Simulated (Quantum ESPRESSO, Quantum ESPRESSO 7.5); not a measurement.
# Ionisation energy and electron affinity at BN(110)

Wanted: ionisation energy, electron affinity and surface tilt of BN(110).

Program: Quantum ESPRESSO 7.5. Level of theory: plane-wave DFT, PBE, GBRV ultrasoft pseudopotentials. Results are calculated unless marked as measured.

## (1) Starting point

The cell holds 18 atoms: 9 B and 9 N. Its edges and angles: a = 3.630 Å, b = 2.567 Å, c = 26.267 Å, α = 90.0°, β = 90.0°, γ = 90.0°. It derives from BN. Vacuum lies along c.

## (2) SCF with pw.x of the ideal slab

First the slab as cut from the crystal, for comparison.

File ideal.in:

```
&control
  prefix = 'ideal'
  outdir = './out'
  pseudo_dir = './pseudo'
  calculation = 'scf'
  tprnfor = .true.
/
&system
  ibrav = 0
  nat = 18
  ntyp = 2
  ecutwfc = 40
  ecutrho = 200
  occupations = 'smearing'
  smearing = 'fd'
  degauss = 0.002
/
&electrons
  conv_thr = 1e-07
  mixing_beta = 0.4
  electron_maxstep = 120
  mixing_mode = 'plain'
/
ATOMIC_SPECIES
  B   10.8100  b_pbe_v1.4.uspp.F.UPF
  N   14.0070  n_pbe_v1.2.uspp.F.UPF
CELL_PARAMETERS angstrom
  3.63000000000000 0.00000000000000 0.00000000000000
  0.00000000000000 2.56679761570717 0.00000000000000
  0.00000000000000 0.00000000000000 26.26719046282867
ATOMIC_POSITIONS crystal
  B   0.000000000000 0.000000000000 0.304562454493
  N   0.250000000000 0.500000000000 0.304562454493
  B   0.500000000000 0.500000000000 0.353421840870
  N   0.750000000000 0.000000000000 0.353421840870
  B   0.000000000000 0.000000000000 0.402281227247
  N   0.250000000000 0.500000000000 0.402281227247
  B   0.500000000000 0.500000000000 0.451140613623
  N   0.750000000000 0.000000000000 0.451140613623
  B   0.000000000000 0.000000000000 0.500000000000
  N   0.250000000000 0.500000000000 0.500000000000
  B   0.500000000000 0.500000000000 0.548859386377
  N   0.750000000000 0.000000000000 0.548859386377
  B   0.000000000000 0.000000000000 0.597718772753
  N   0.250000000000 0.500000000000 0.597718772753
  B   0.500000000000 0.500000000000 0.646578159130
  N   0.750000000000 0.000000000000 0.646578159130
  B   0.000000000000 0.000000000000 0.695437545507
  N   0.250000000000 0.500000000000 0.695437545507
K_POINTS automatic
  4 6 1 0 0 0
```

Launch:

```
> OMP_NUM_THREADS=1 mpirun -n 4 pw.x -nk 2 -in ideal.in > ideal.out
```

The log of the run:

```text
Program PWSCF v.7.5 starts
[citation notice left out]

     Parallel version (MPI & OpenMP), running on       4 processor cores
     Number of MPI processes:                 4
     Threads/MPI process:                     1

     MPI processes distributed on     1 nodes
[...]
Current dimensions of program PWSCF are:
     Max number of different atomic species (ntypx) = 10
     Max number of k-points (npk) =  40000
     Max angular momentum in pseudopotentials (lmaxx) =  4
     Message from routine setup:
     using ibrav=0 with symmetry is DISCOURAGED, use correct ibrav instead

     K-points division:     npool     =       2
     R & G space division:  proc/nbgrp/npool/nimage =       2
     Subspace diagonalization in iterative solution of the eigenvalue problem:
     a serial algorithm will be used

     Parallelization info
     --------------------
     sticks:   dense  smooth     PW     G-vecs:    dense   smooth      PW
     Min         261     208     68                39387    28186    5074
     Max         262     209     69                39406    28193    5083
     Sum         523     417    137                78793    56379   10157

     Using Slab Decomposition

     bravais-lattice index     =            0
     lattice parameter (alat)  =       6.8597  a.u.
     unit-cell volume          =    1651.6137 (a.u.)^3
     number of atoms/cell      =           18
     number of atomic types    =            2
     number of electrons       =        72.00
     number of Kohn-Sham states=           43
     kinetic-energy cutoff     =      40.0000  Ry
     charge density cutoff     =     200.0000  Ry
     scf convergence threshold =      1.0E-07
     mixing beta               =       0.4000
     number of iterations used =            8  plain     mixing
     Exchange-correlation= SLA  PW   PBE  PBE
                           (   1   4   3   4   0   0   0)

     celldm(1)=   6.859706  celldm(2)=   0.000000  celldm(3)=   0.000000
     celldm(4)=   0.000000  celldm(5)=   0.000000  celldm(6)=   0.000000

     crystal axes: (cart. coord. in units of alat)
               a(1) = (   1.000000   0.000000   0.000000 )
               a(2) = (   0.000000   0.707107   0.000000 )
               a(3) = (   0.000000   0.000000   7.236141 )

     reciprocal axes: (cart. coord. in units 2 pi/alat)
               b(1) = (  1.000000  0.000000  0.000000 )
               b(2) = (  0.000000  1.414214  0.000000 )
               b(3) = (  0.000000  0.000000  0.138195 )

     PseudoPot. # 1 for B  read from file:
     ./pseudo/b_pbe_v1.4.uspp.F.UPF
     Pseudo is Ultrasoft + core correction, Zval =  3.0
     Generated by new atomic code, or converted to UPF format
     Using radial grid of  781 points,  4 beta functions with:
                l(1) =   0
                l(2) =   0
                l(3) =   1
                l(4) =   1
     Q(r) pseudized with  8 coefficients,  rinner =    1.100   1.100   1.100

     PseudoPot. # 2 for N  read from file:
     ./pseudo/n_pbe_v1.2.uspp.F.UPF
     Pseudo is Ultrasoft + core correction, Zval =  5.0
     Generated by new atomic code, or converted to UPF format
     Using radial grid of  729 points,  4 beta functions with:
                l(1) =   0
                l(2) =   0
                l(3) =   1
                l(4) =   1
     Q(r) pseudized with  8 coefficients,  rinner =    0.900   0.900   0.900

     atomic species   valence    mass     pseudopotential
     B                 3.00    10.81000     B ( 1.00)
     N                 5.00    14.00700     N ( 1.00)

      4 Sym. Ops. (no inversion) found

   Cartesian axes

     site n.     atom                  positions (alat units)
         1        B      tau(   1) = (   0.0000000   0.0000000   2.2038567  )
         2        N      tau(   2) = (   0.2500000   0.3535534   2.2038567  )
         3        B      tau(   3) = (   0.5000000   0.3535534   2.5574101  )
         4        N      tau(   4) = (   0.7500000   0.0000000   2.5574101  )
         5        B      tau(   5) = (   0.0000000   0.0000000   2.9109635  )
         6        N      tau(   6) = (   0.2500000   0.3535534   2.9109635  )
         7        B      tau(   7) = (   0.5000000   0.3535534   3.2645169  )
         8        N      tau(   8) = (   0.7500000   0.0000000   3.2645169  )
         9        B      tau(   9) = (   0.0000000   0.0000000   3.6180703  )
        10        N      tau(  10) = (   0.2500000   0.3535534   3.6180703  )
        11        B      tau(  11) = (   0.5000000   0.3535534   3.9716237  )
        12        N      tau(  12) = (   0.7500000   0.0000000   3.9716237  )
        13        B      tau(  13) = (   0.0000000   0.0000000   4.3251771  )
        14        N      tau(  14) = (   0.2500000   0.3535534   4.3251771  )
        15        B      tau(  15) = (   0.5000000   0.3535534   4.6787305  )
        16        N      tau(  16) = (   0.7500000   0.0000000   4.6787305  )
        17        B      tau(  17) = (   0.0000000   0.0000000   5.0322839  )
        18        N      tau(  18) = (   0.2500000   0.3535534   5.0322839  )

     number of k points=    12  Fermi-Dirac smearing, width (Ry)=  0.0020
                       cart. coord. in units 2pi/alat
        k(    1) = (   0.0000000   0.0000000   0.0000000), wk =   0.0833333
        k(    2) = (   0.0000000   0.2357023   0.0000000), wk =   0.1666667
        k(    3) = (   0.0000000   0.4714045   0.0000000), wk =   0.1666667
        k(    4) = (   0.0000000  -0.7071068   0.0000000), wk =   0.0833333
        k(    5) = (   0.2500000   0.0000000   0.0000000), wk =   0.1666667
        k(    6) = (   0.2500000   0.2357023   0.0000000), wk =   0.3333333
        k(    7) = (   0.2500000   0.4714045   0.0000000), wk =   0.3333333
        k(    8) = (   0.2500000  -0.7071068   0.0000000), wk =   0.1666667
        k(    9) = (  -0.5000000   0.0000000   0.0000000), wk =   0.0833333
        k(   10) = (  -0.5000000   0.2357023   0.0000000), wk =   0.1666667
        k(   11) = (  -0.5000000   0.4714045   0.0000000), wk =   0.1666667
        k(   12) = (  -0.5000000  -0.7071068   0.0000000), wk =   0.0833333

     Dense  grid:    78793 G-vectors     FFT dimensions: (  32,  24, 225)

     Smooth grid:    56379 G-vectors     FFT dimensions: (  27,  20, 200)

     Estimated max dynamical RAM per process >      68.80 MB

     Estimated total dynamical RAM >     255.96 MB

     Initial potential from superposition of free atoms

     starting charge      71.9974, renormalised to      72.0000

     negative rho (up, down):  6.506E-05 0.000E+00
[...]
estimated scf accuracy    <       0.24748194 Ry

     iteration #  3     ecut=    40.00 Ry     beta= 0.40
[...]
negative rho (up, down):  2.600E-04 0.000E+00

[...]
total energy              =    -239.98799952 Ry
     estimated scf accuracy    <       0.09781545 Ry

     iteration #  4     ecut=    40.00 Ry     beta= 0.40
[...]
negative rho (up, down):  3.302E-04 0.000E+00

[...]
total energy              =    -239.99234533 Ry
     estimated scf accuracy    <       0.02783117 Ry

     iteration #  5     ecut=    40.00 Ry     beta= 0.40
[...]
negative rho (up, down):  3.633E-04 0.000E+00

[...]
total energy              =    -239.99513830 Ry
     estimated scf accuracy    <       0.00145736 Ry

     iteration #  6     ecut=    40.00 Ry     beta= 0.40
[...]
negative rho (up, down):  3.811E-04 0.000E+00

[...]
total energy              =    -239.99517152 Ry
     estimated scf accuracy    <       0.00043425 Ry

     iteration #  7     ecut=    40.00 Ry     beta= 0.40
[...]
negative rho (up, down):  3.919E-04 0.000E+00

[...]
total energy              =    -239.99527116 Ry
     estimated scf accuracy    <       0.00006094 Ry

     iteration #  8     ecut=    40.00 Ry     beta= 0.40
[...]
negative rho (up, down):  3.978E-04 0.000E+00

[...]
total energy              =    -239.99526511 Ry
     estimated scf accuracy    <       0.00002705 Ry

     iteration #  9     ecut=    40.00 Ry     beta= 0.40
[...]
negative rho (up, down):  4.013E-04 0.000E+00

[...]
total energy              =    -239.99527149 Ry
     estimated scf accuracy    <       0.00000099 Ry

     iteration # 10     ecut=    40.00 Ry     beta= 0.40
[...]
negative rho (up, down):  4.034E-04 0.000E+00

[...]
total energy              =    -239.99527107 Ry
     estimated scf accuracy    <       0.00000116 Ry

     iteration # 11     ecut=    40.00 Ry     beta= 0.40
[...]
negative rho (up, down):  4.046E-04 0.000E+00

[...]
total energy              =    -239.99527144 Ry
     estimated scf accuracy    <       0.00000050 Ry

     iteration # 12     ecut=    40.00 Ry     beta= 0.40
[...]
negative rho (up, down):  4.064E-04 0.000E+00

[...]
End of self-consistent calculation

          k = 0.0000 0.0000 0.0000 (  6987 PWs)   bands (ev):

   -18.6503 -18.0319 -17.1225 -15.9662 -14.6601 -13.6005 -13.3128 -12.7284
   -12.6977  -7.4336  -6.9230  -6.6628  -6.6584  -5.9496  -5.5240  -5.3318
    -4.6875  -4.0617  -3.9791  -3.4529  -2.9399  -2.9125  -2.8312  -2.2275
    -1.6197  -1.3694  -1.3597  -0.4418   0.0387   0.1354   0.3456   0.9031
     1.2953   1.3323   1.3578   1.5612   4.5087   4.6235   6.2487   7.0180
     7.0860   7.8373   7.9389

          k = 0.0000 0.2357 0.0000 (  7046 PWs)   bands (ev):

   -18.2093 -17.5988 -16.7047 -15.5756 -14.3194 -13.3672 -13.1954 -12.5469
   -12.5037  -7.0725  -6.6111  -6.4152  -6.4034  -5.6646  -5.2982  -5.0900
    -5.0502  -4.5416  -4.4224  -3.8757  -3.7740  -3.7648  -2.8503  -2.7717
    -2.7013  -1.8854  -1.6829  -1.4445  -1.0927  -0.7106  -0.4788  -0.4458
    -0.2703   0.0391   1.0754   1.1274   4.5724   4.6558   7.4609   7.7729
     7.9526   8.7145   8.9583

          k = 0.0000 0.4714 0.0000 (  7034 PWs)   bands (ev):

   -16.9368 -16.3573 -15.5258 -14.5213 -13.5562 -13.4631 -13.2420 -12.2940
   -12.2788  -6.9487  -6.7843  -6.6249  -6.4071  -5.9423  -5.9168  -5.4735
    -4.9835  -4.8369  -4.4713  -4.2807  -4.0718  -3.8957  -3.5567  -3.5166
    -3.3402  -3.3145  -3.2900  -2.6110  -2.5953  -2.4991  -2.1338  -2.0462
    -1.6402  -0.4912   0.9748   1.0716   4.3101   4.3622   7.0139   7.2196
     7.9561   8.6267   9.2011

          k = 0.0000-0.7071 0.0000 (  7026 PWs)   bands (ev):

   -15.1160 -15.0342 -14.6754 -14.4890 -14.0917 -13.8130 -13.5846 -12.3289
   -12.2607  -7.2842  -7.0788  -6.5064  -6.2969  -6.2156  -6.0707  -5.9557
    -5.5844  -5.5385  -4.2535  -4.2094  -4.0330  -3.9517  -3.7959  -3.7317
    -3.6643  -3.6358  -3.5602  -3.4119  -3.2150  -2.8007  -2.5413  -2.2073
    -1.5139  -1.4762   1.3735   1.4579   3.7879   3.8007   6.0842   6.4408
     7.1764   8.1351   8.6653

          k = 0.2500 0.0000 0.0000 (  7040 PWs)   bands (ev):

   -18.1556 -17.5518 -16.6770 -15.6053 -14.6728 -14.5379 -14.3237 -13.3842
   -13.3408  -8.2109  -8.0363  -7.0305  -6.6289  -5.7817  -5.6072  -4.2755
    -3.6738  -3.4575  -3.0134  -2.9743  -2.4998  -2.3891  -2.3504  -1.8631
    -1.2148  -1.1582  -1.1394  -0.4330  -0.0599  -0.0035   0.0110   0.1168
     0.6315   0.6361   1.2773   1.4078   4.2089   4.2354   6.9587   7.6908
     7.7703   8.4945   8.5995

          k = 0.2500 0.2357 0.0000 (  7028 PWs)   bands (ev):

   -17.7243 -17.1293 -16.2712 -15.2296 -14.3928 -14.2223 -14.0536 -13.0884
   -13.0406  -7.8070  -7.6610  -6.7438  -6.4534  -6.2157  -5.5589  -4.2908
    -4.2554  -4.1836  -3.7061  -3.3453  -2.9485  -2.8092  -2.6905  -2.5332
    -2.2961  -2.1146  -1.8387  -1.7854  -1.5361  -1.2777  -0.9134  -0.6715
     0.0003   0.3086   1.3594   1.4627   4.2588   4.2892   8.1325   8.4345
     8.6292   9.3744   9.8193

[...]
the Fermi energy is     2.9954 ev

!    total energy              =    -239.99527147 Ry
     estimated scf accuracy    <       0.00000004 Ry
     smearing contrib. (-TS)   =      -0.00000000 Ry
     internal energy E=F+TS    =    -239.99527147 Ry

     The total energy is F=E-TS. E is the sum of the following terms:
     one-electron contribution =   -5048.16276419 Ry
     hartree contribution      =    2551.62502144 Ry
     xc contribution           =     -76.13362362 Ry
     ewald contribution        =    2332.67609489 Ry

     convergence has been achieved in  12 iterations

     negative rho (up, down):  4.064E-04 0.000E+00

     Forces acting on atoms (cartesian axes, Ry/au):

     atom    1 type  1   force =     0.19384671    0.00000000    0.14889626
     atom    2 type  2   force =    -0.14474938    0.00000000   -0.07160102
     atom    3 type  1   force =    -0.01339570    0.00000000   -0.02608350
     atom    4 type  2   force =    -0.04912250   -0.00000000   -0.05608360
     atom    5 type  1   force =     0.02072225    0.00000000    0.00195469
     atom    6 type  2   force =    -0.00204793    0.00000000    0.01050875
     atom    7 type  1   force =    -0.00372904   -0.00000000   -0.00022644
     atom    8 type  2   force =    -0.00374589    0.00000000   -0.00436980
     atom    9 type  1   force =     0.00421585    0.00000000    0.00000000
     atom   10 type  2   force =     0.00022712    0.00000000    0.00000000
     atom   11 type  1   force =    -0.00372904    0.00000000    0.00022644
     atom   12 type  2   force =    -0.00374589    0.00000000    0.00436980
     atom   13 type  1   force =     0.02072225    0.00000000   -0.00195469
     atom   14 type  2   force =    -0.00204793    0.00000000   -0.01050875
     atom   15 type  1   force =    -0.01339570   -0.00000000    0.02608350
     atom   16 type  2   force =    -0.04912250    0.00000000    0.05608360
     atom   17 type  1   force =     0.19384671    0.00000000   -0.14889626
     atom   18 type  2   force =    -0.14474938   -0.00000000    0.07160102

     Total force =     0.430924     Total SCF correction =     0.000062

[...]
=------------------------------------------------------------------------------=
   JOB DONE.
=------------------------------------------------------------------------------=
```

Run time: 24 s. Hardware: 4 MPI ranks of Arm Neoverse V1, shared host; peak memory 0.4 GiB.

Numbers from this step:

- free energy: -3265.3020 eV
- Fermi energy: 2.995 eV

## (3) Electrostatic potential of the ideal slab

The vacuum level is read from the electrostatic potential (plot_num = 11), averaged over planes.

File ideal.pot.in:

```
&inputpp
  prefix = 'ideal'
  outdir = './out'
  filplot = 'ideal.pot.dat'
  plot_num = 11
/
```

Launch:

```
> OMP_NUM_THREADS=1 mpirun -n 4 pp.x -in ideal.pot.in > ideal.pot.out
```

The log of the run:

```text
[banner, memory and clock lines left out]
Program POST-PROC v.7.5 starts

          URL

     ./out/ideal.save/

     IMPORTANT: XC functional enforced from input :
     Exchange-correlation= PBE
                           (   1   4   3   4   0   0   0)
     Any further DFT definition will be discarded
     Please, verify this is what you really want

     negative rho (up, down):  4.064E-04 0.000E+00

     Calling punch_plot, plot_num =  11
     Writing data to file  ideal.pot.dat
     Message from routine chdens:
     namelist plot not found or invalid, exiting
```

The job ended after 0.8 s (4 MPI ranks; peak memory 0.09 GiB; 2.9 s of CPU time).

Numbers from this step:

| Item | Value |
| --- | --- |
| slope of the potential above | 1.83e-5 eV/Å |
| upper vacuum line continued to the top atoms, over the Fermi level | 4.574 eV |
| slope of the potential below | -1.54e-5 eV/Å |
| lower vacuum line continued to the bottom atoms, over the Fermi level | 4.574 eV |
| vacuum level at the upper face over a Fermi level inside the gap | 4.574 eV |
| vacuum level at the lower face over a Fermi level inside the gap | 4.574 eV |

## (4) Macroscopic average

A running mean over two layers gives the mean potential in the slab's middle.

File ideal.avg.in:

```
1
ideal.pot.dat
1.0
409
3
4.8505445110
```

Launch:

```
> OMP_NUM_THREADS=1 average.x < ideal.avg.in > ideal.avg.out
```

The log of the run:

```text
[banner, memory and clock lines left out]
Program AVERAGE v.7.5 starts

          URL

     Reading header from file  ideal.pot.dat
     Reading data from file  ideal.pot.dat
     Output written to file avg.dat

[...]
```

Wall time 0.52 s (1 MPI rank); peak memory 0.1 GiB.

Numbers from this step:

```
average.x's running mean in the middle layers, on the run's own zero                  : -7.767 eV
mean potential by an exact Fourier window in the middle layers, on the run's own zero : -7.767 eV
```

Electrostatic potential energy of an electron; zero at the Fermi level; window 2.5668 Å. Potential energy, running mean against z:

| z (Å) | potential energy, running mean (eV) |
| --- | --- |
| 0 | 4.57 |
| 1 | 4.57 |
| 2 | 4.57 |
| 3 | 4.57 |
| 4 | 4.57 |
| 5 | 4.55 |
| 6 | 4.10 |
| 7 | -1.33 |
| 8 | -6.65 |
| 9 | -10.3 |
| 10 | -10.8 |
| 11 | -10.8 |
| 12 | -10.7 |
| 13 | -10.7 |
| 14 | -10.8 |
| 15 | -10.9 |
| 16 | -10.7 |
| 17 | -10.3 |
| 18 | -8.63 |
| 19 | -2.70 |
| 20 | 3.50 |
| 21 | 4.52 |
| 22 | 4.57 |
| 23 | 4.57 |
| 24 | 4.57 |
| 25 | 4.57 |
| 26 | 4.57 |

(Part 1 of 6 ends here.)

[Logs are printed without paths, hosts, clocks, repeated set-up lines and the standing remarks that a program may print on its own settings, such as how far it seeks lower states.]

[Hosts, paths, dates, database ids (printed as entryN), source tags and the programs' standing remarks are cut or masked in the printed files.]

[Maps of the electrostatic potential energy from the unnamed code leave out the sawtooth potential of an applied field or a dipole correction, so their vacuum need not be flat; planar profiles and work functions include it.]
